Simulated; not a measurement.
# How the conductance of Zr/GaN/NbN changes with thickness, part 2 of 5

Wanted: T(E), the conductance and its decay constant for Zr/GaN/NbN. The lower electrode is Zr hcp(0001), the upper one NbN rock salt(111); the barrier is GaN wurtzite(0001) (whole bilayers). In the first transport cell, after relaxation, the nearest pair of electrode and barrier is Zr–N at 2.13 Å, along the normal, at the lower face and Nb–Ga at 2.89 Å, at a slant, at the upper one. All share a net of side 3.23 Å, which strains the lower electrode by +0.0 %, the upper one by +3.4 % and the barrier by +0.3 %, against typed lattice constants near PBE's. The first steps treat the bulk electrodes alone.

PBE DFT, plane waves, PAW files (the session's first sound run).

So far: Starting point; The strained electrode, 2 atoms, electrode Zr hcp(0001); The strained electrode, 6 atoms, electrode NbN rock salt(111).

### 4. Relaxation

System of this step: Zr/GaN/NbN. The cell holds 16 atoms: 4 Zr, 6 N, 4 Ga and 2 Nb. Its edges and angles: a = 3.230 Å, b = 3.230 Å, c = 40.723 Å, α = 90.0°, β = 90.0°, γ = 120.0°. Vacuum lies along c.

The starting distances are typed guesses, too rough for a quantity that is exponential in distance. A short slab in vacuum serves: only the barrier and the layers next to it are taken over, and later cells can add or drop layers in the barrier's middle. The dipole correction removes the field that unlike faces would set up across the vacuum.

input.yaml reads:

```yaml
crystal:
  lattice:
    - [3.23, 0.0, 0.0]
    - [-1.615, 2.7972620542, 0.0]
    - [0.0, 0.0, 40.7231338851]
  atoms:
    - { symbol: Zr, position: [0.0, 0.0, 0.1964485352] }
    - { symbol: Zr, position: [0.33333333, 0.66666667, 0.2599259681] }
    - { symbol: Zr, position: [0.0, 0.0, 0.3234034011] }
    - { symbol: Zr, position: [0.33333333, 0.66666667, 0.386880834] }
    - { symbol: "N", position: [0.33333333, 0.66666667, 0.4485165619] }
    - { symbol: Ga, position: [0.66666667, 0.33333333, 0.4643090319] }
    - { symbol: "N", position: [0.66666667, 0.33333333, 0.5127135944] }
    - { symbol: Ga, position: [0.33333333, 0.66666667, 0.5285060643] }
    - { symbol: "N", position: [0.33333333, 0.66666667, 0.5769106268] }
    - { symbol: Ga, position: [0.66666667, 0.33333333, 0.5927030968] }
    - { symbol: "N", position: [0.66666667, 0.33333333, 0.6411076593] }
    - { symbol: Ga, position: [0.33333333, 0.66666667, 0.6569001293] }
    - { symbol: Nb, position: [0.66666667, 0.33333333, 0.7117567925] }
    - { symbol: "N", position: [0.0, 0.0, 0.7423550166] }
    - { symbol: Nb, position: [0.33333333, 0.66666667, 0.7729532407] }
    - { symbol: "N", position: [0.66666667, 0.33333333, 0.8035514648] }
kpoints:
  mp_grid: { grid: [8, 8, 1] }
scf:
  occupations: { method: fermi_dirac, width: 0.1 }
  max_iter: 150
hamiltonian:
  xc: pbe
efield:
  axis: 3
  dipole_correction: true
relax:
  f_tol: 0.04
  max_steps: 60
output:
  forces: true
```

Launch:

```bash
dft run input.yaml --threads 4 --pin off --max-ram 10240MiB --backend cpu --events-out ev --progress --plain --runs-dir out
```

Numbers of over 12 decimals in the logs are rounded to 6 here.

Log:

```text
[...]
Crystal: 16 atoms, lattice volume = 367.940 Å³
Basis set: ecut = 420 eV, 7349 PW (Γ), exchange–correlation on 48×48×576 points (8 copies of the dense FFT grid, shifted against one another)
Bands: 94, of which v1, the nominal top of the filled ones, is band 78 counted from 1 (77 counted from 0)
Symmetry: 6 space group operations
[...]
k-points: 10 of 64 (time reversal used)
[...]
SCF iter   1: F=—  HF=-43279.553556 eV  |F-HF|=—  |Δ(HF+E_count)|=         —  Δρ=8.40e-3  dr2=1.47e1  ethr=1.77e-3  p=-0.146 e·Å  D=-7.19e-2 V/Å  ΔV_dip=2.93 eV  dr2_dipole=1.32e1  V_vac-E_F(+/−)=6.94/4.02 eV  ⟨swp⟩=8.1  Hψ=4166  notcnv=0
efield: sawtooth ramp at fractional position 0.9500 (placed from the atoms, in the widest stretch of the axis that holds none; the zero of the levels goes with the place), width 0.1000; the density the first Hamiltonian is built on has a dipole p = -0.146 e·Å; the dipole correction subtracts the counter field D = -7.19e-2 V/Å, which shifts the + side's vacuum level by +2.93 eV against the − side's; the planar-averaged density in the ramp window peaks in size at 7.3e-5 e/Å³
[...]
SCF iter   2: F=—  HF=-43279.532135 eV  |F-HF|=—  |Δ(HF+E_count)|=   2.14e-2  Δρ=9.48e-3  dr2=3.56e0  ethr=1.77e-3  p=-0.188 e·Å  D=-9.27e-2 V/Å  ΔV_dip=3.77 eV  dr2_dipole=6.97e-1  V_vac-E_F(+/−)=7.95/4.18 eV  ⟨swp⟩=2.5  Hψ=1276  notcnv=0
[...]
SCF iter   7: F=-43279.440360 eV  HF=-43279.440366 eV  |F-HF|=5.78e-6  |Δ(HF+E_count)|=   9.47e-6  Δρ=3.90e-5  dr2=8.57e-6  ethr=2.56e-8  p=-0.162 e·Å  D=-7.99e-2 V/Å  ΔV_dip=3.25 eV  dr2_dipole=2.68e-6  V_vac-E_F(+/−)=7.42/4.17 eV  ⟨swp⟩=3.5  Hψ=3912  notcnv=0
WARN: efield: at this solve's end the planar-averaged density reaches 2.75e-5 e/Å³ inside the ramp window [0.9254, 0.0746] (bound 1e-5 e/Å³); the window's nearer edge stands 4.96 Å from this solve's nearest atom along the axis. Its work functions, free energy, forces, stress, dipole, levels and responses can be off, and this figure does not tell by how much. A short vacuum, a low `basis.ecutwfc` or `basis.ecutrho_ratio` and negative occupations (`scf.occupations.method`) can put density there. See the manual's quickstart, § The vacuum guard
SCF 1 converged in 7 iterations: F = -43279.440360 eV  dr2 = 8.57e-6
[...]
relax step   1: F+E_penalty+E_count = -43279.44035994 eV  Δ(F+E_penalty+E_count) = +0.000e0 eV  max|allowed force component| = 4.375e0 eV/Å  Δτ_max = 0.0000 Å  (7 SCF iters, dr2 threshold 4.00e-5 eV, accepted)
[...]
SCF iter   1: F=—  HF=-43281.001415 eV  |F-HF|=—  |Δ(HF+E_count)|=         —  Δρ=1.36e-2  dr2=1.98e0  ethr=1.41e-3  p=-0.162 e·Å  D=-7.99e-2 V/Å  ΔV_dip=3.25 eV  dr2_dipole=6.67e-1  V_vac-E_F(+/−)=7.39/4.13 eV  ⟨swp⟩=1.0  Hψ=3392  notcnv=0  defer=1
efield: sawtooth ramp at fractional position 0.9500 (handed on by an earlier solve), width 0.1000; the density the first Hamiltonian is built on has a dipole p = -0.162 e·Å; the dipole correction subtracts the counter field D = -7.99e-2 V/Å, which shifts the + side's vacuum level by +3.25 eV against the − side's; the planar-averaged density in the ramp window peaks in size at 2.4e-5 e/Å³
[...]
SCF iter   2: F=—  HF=-43280.893838 eV  |F-HF|=—  |Δ(HF+E_count)|=   1.08e-1  Δρ=1.21e-2  dr2=7.48e-1  ethr=1.27e-3  p=-0.055 e·Å  D=-2.72e-2 V/Å  ΔV_dip=1.11 eV  dr2_dipole=8.77e-3  V_vac-E_F(+/−)=5.25/4.14 eV  ⟨swp⟩=3.9  Hψ=2556  notcnv=0  defer=1
[...]
SCF iter   7: F=-43280.730190 eV  HF=-43280.730197 eV  |F-HF|=6.78e-6  |Δ(HF+E_count)|=   2.55e-6  Δρ=4.43e-5  dr2=1.34e-5  ethr=6.41e-8  p=-0.098 e·Å  D=-4.83e-2 V/Å  ΔV_dip=1.97 eV  dr2_dipole=3.17e-7  V_vac-E_F(+/−)=6.14/4.17 eV  ⟨swp⟩=3.4  Hψ=3952  notcnv=0
[...]
SCF 2 converged in 7 iterations: F = -43280.730190 eV  dr2 = 1.34e-5
relax step   2: F+E_penalty+E_count = -43280.73018990 eV  Δ(F+E_penalty+E_count) = -1.290e0 eV  max|allowed force component| = 1.343e0 eV/Å  Δτ_max = 0.1948 Å  (7 SCF iters, dr2 threshold 1.00e-4 eV, accepted)
SCF iter   1: F=—  HF=-43281.161684 eV  |F-HF|=—  |Δ(HF+E_count)|=         —  Δρ=1.28e-2  dr2=5.14e0  ethr=3.10e-3  p=-0.098 e·Å  D=-4.83e-2 V/Å  ΔV_dip=1.97 eV  dr2_dipole=3.04e0  V_vac-E_F(+/−)=6.13/4.17 eV  ⟨swp⟩=5.4  Hψ=2544  notcnv=0
[...]
SCF iter   7: F=-43280.913966 eV  HF=-43280.913966 eV  |F-HF|=2.17e-7  |Δ(HF+E_count)|=   1.79e-5  Δρ=4.70e-5  dr2=1.16e-5  ethr=6.41e-8  p=-0.072 e·Å  D=-3.52e-2 V/Å  ΔV_dip=1.43 eV  dr2_dipole=1.37e-8  V_vac-E_F(+/−)=5.59/4.16 eV  ⟨swp⟩=3.5  Hψ=4154  notcnv=0
[...]
SCF 3 converged in 7 iterations: F = -43280.913966 eV  dr2 = 1.16e-5
relax step   3: F+E_penalty+E_count = -43280.91396615 eV  Δ(F+E_penalty+E_count) = -1.838e-1 eV  max|allowed force component| = 1.111e0 eV/Å  Δτ_max = 0.1944 Å  (7 SCF iters, dr2 threshold 1.00e-4 eV, accepted)
[...]
relax step   4: F+E_penalty+E_count = -43280.95957378 eV  Δ(F+E_penalty+E_count) = -4.561e-2 eV  max|allowed force component| = 1.210e-1 eV/Å  Δτ_max = 0.0679 Å  (6 SCF iters, dr2 threshold 1.00e-4 eV, accepted)
[...]
relax step   5: F+E_penalty+E_count = -43280.96206513 eV  Δ(F+E_penalty+E_count) = -2.491e-3 eV  max|allowed force component| = 6.876e-2 eV/Å  Δτ_max = 0.0192 Å  (9 SCF iters, accepted)
SCF iter   1: F=—  HF=-43280.963311 eV  |F-HF|=—  |Δ(HF+E_count)|=         —  Δρ=6.48e-4  dr2=4.02e-2  ethr=1.16e-4  p=-0.074 e·Å  D=-3.65e-2 V/Å  ΔV_dip=1.49 eV  dr2_dipole=5.44e-2  V_vac-E_F(+/−)=5.67/4.18 eV  ⟨swp⟩=2.1  Hψ=1395  notcnv=0
[...]
SCF iter   7: F=-43280.962764 eV  HF=-43280.962764 eV  |F-HF|=8.56e-9  |Δ(HF+E_count)|=   3.23e-8  Δρ=2.10e-6  dr2=3.28e-8  ethr=6.41e-11  p=-0.075 e·Å  D=-3.69e-2 V/Å  ΔV_dip=1.50 eV  dr2_dipole=2.58e-10  V_vac-E_F(+/−)=5.68/4.17 eV  ⟨swp⟩=4.8  Hψ=3076  notcnv=0
[...]
SCF 6 converged in 7 iterations: F = -43280.962764 eV  dr2 = 3.28e-8
relax step   6: F+E_penalty+E_count = -43280.96276380 eV  Δ(F+E_penalty+E_count) = -6.987e-4 eV  max|allowed force component| = 2.553e-2 eV/Å  Δτ_max = 0.0099 Å  (7 SCF iters, accepted)
SCF converged after 7 iterations
Free energy (F): -43280.962764 eV
[...]
Internal energy: -43280.693322 eV  (E = F + TS)
E sigma→0 (E₀):  -43280.828043 eV
Entropy (-TS):   -0.269441 eV (-16.840 meV/atom)
Fermi energy:    6.866986 eV
Dipole field:    D = -0.036870 V/Å  (p = -0.074971 e·Å, saw-weighted, corrected)
Work function:   Φ+ = 5.6761 eV   Φ− = 4.1745 eV
Levels:          The Fermi level and band energies are counted from a zero that moves with the ramp; work functions are not
Vacuum region:   at the solve's end the planar-averaged density reaches 1.45e-5 e/Å³ inside the ramp window [0.9254, 0.0746] (bound 1e-5 e/Å³), and -6.08e-6 e/Å³ on another of its planes
[...]
--- Forces (eV/Å), atoms counted from 1 ---
  atom   1  Zr     0.00000000     0.00000000     0.00343543
  atom   2  Zr    -0.00000000    -0.00000000     0.00138299
  atom   3  Zr    -0.00000000     0.00000000    -0.00324104
  atom   4  Zr     0.00000000    -0.00000000     0.00709761
  atom   5  N      0.00000000     0.00000000    -0.02272617
  atom   6  Ga     0.00000000    -0.00000000     0.02243674
  atom   7  N      0.00000000    -0.00000000    -0.02267734
  atom   8  Ga     0.00000000     0.00000000     0.02507889
  atom   9  N      0.00000000     0.00000000    -0.02394208
  atom  10  Ga     0.00000000    -0.00000000     0.02552699
  atom  11  N      0.00000000    -0.00000000    -0.02488395
  atom  12  Ga     0.00000000     0.00000000     0.01207000
  atom  13  Nb     0.00000000     0.00000000     0.00224218
  atom  14  N      0.00000000    -0.00000000    -0.00767258
  atom  15  Nb     0.00000000     0.00000000     0.00077427
  atom  16  N      0.00000000     0.00000000     0.00509292
  max |Σ_I F_I| component: 5.14e-6 eV/Å
--- Relaxed structure (6 steps of the walk, 6 accepted, 0 SCFs on fresh bases) ---
  F+E_penalty+E_count = -43280.96276380 eV   max|allowed force component| = 2.553e-2 eV/Å
  atoms:
    - { symbol: Zr, position: [-2.381220536324213e-17, -1.6190752459683074e-17, 0.203519] }
    - { symbol: Zr, position: [0.333333, 0.666667, 0.263641] }
[...]
- { symbol: Zr, position: [0.333333, 0.666667, 0.394812] }
    - { symbol: N, position: [0.333333, 0.666667, 0.447115] }
    - { symbol: Ga, position: [0.666667, 0.333333, 0.462480] }
    - { symbol: N, position: [0.666667, 0.333333, 0.511078] }
    - { symbol: Ga, position: [0.333333, 0.666667, 0.526828] }
    - { symbol: N, position: [0.333333, 0.666667, 0.575359] }
    - { symbol: Ga, position: [0.666667, 0.333333, 0.591150] }
    - { symbol: N, position: [0.666667, 0.333333, 0.639633] }
    - { symbol: Ga, position: [0.333333, 0.666667, 0.656863] }
    - { symbol: Nb, position: [0.666667, 0.333333, 0.711076] }
    - { symbol: N, position: [-4.0949442441549247e-17, -1.619075245968321e-17, 0.740243] }
    - { symbol: Nb, position: [0.333333, 0.666667, 0.773324] }
    - { symbol: N, position: [0.666667, 0.333333, 0.794075] }
```

Wall time 44 s (4 threads of Arm Neoverse V2, shared host); peak memory 1.1 GiB.

The steps of the relaxation:

```csv
step,energy less that of the first step (eV),largest force component (eV/Å)
1,0.0000,4.3752
2,-1.2898,1.3430
3,-1.4736,1.1112
4,-1.5192,0.1210
5,-1.5217,0.0688
6,-1.5224,0.0255
```

The run keeps the 6 symmetry operations that it works with, so distortions that break them were not tested.

The atoms that moved most (Å):

```csv
atom,dx,dy,dz,length
N16,0.000,0.000,-0.386,0.386
Zr4,0.000,0.000,0.323,0.323
Zr1,0.000,0.000,0.288,0.288
Zr3,0.000,0.000,0.177,0.177
Zr2,0.000,0.000,0.151,0.151
N14,0.000,0.000,-0.086,0.086
Ga6,0.000,0.000,-0.074,0.074
Ga8,0.000,0.000,-0.068,0.068
```

This step gave:

| Property | Result |
| --- | --- |
| free energy | -43280.9628 eV |
| Fermi energy | 6.867 eV |

The largest force component on a free atom ends at 0.026 eV/Å. At one or more of this run's solves the program warned of density in the dipole ramp over its bound, where dipole, forces and levels can be off.

[end of part 2 of 5]

[Logs are printed without paths, hosts, clocks, repeated set-up lines and the standing remarks that a program may print on its own settings, such as how far it seeks lower states.]

[Hosts, paths, dates, database ids (printed as entryN), source tags and the programs' standing remarks are cut or masked in the printed files.]
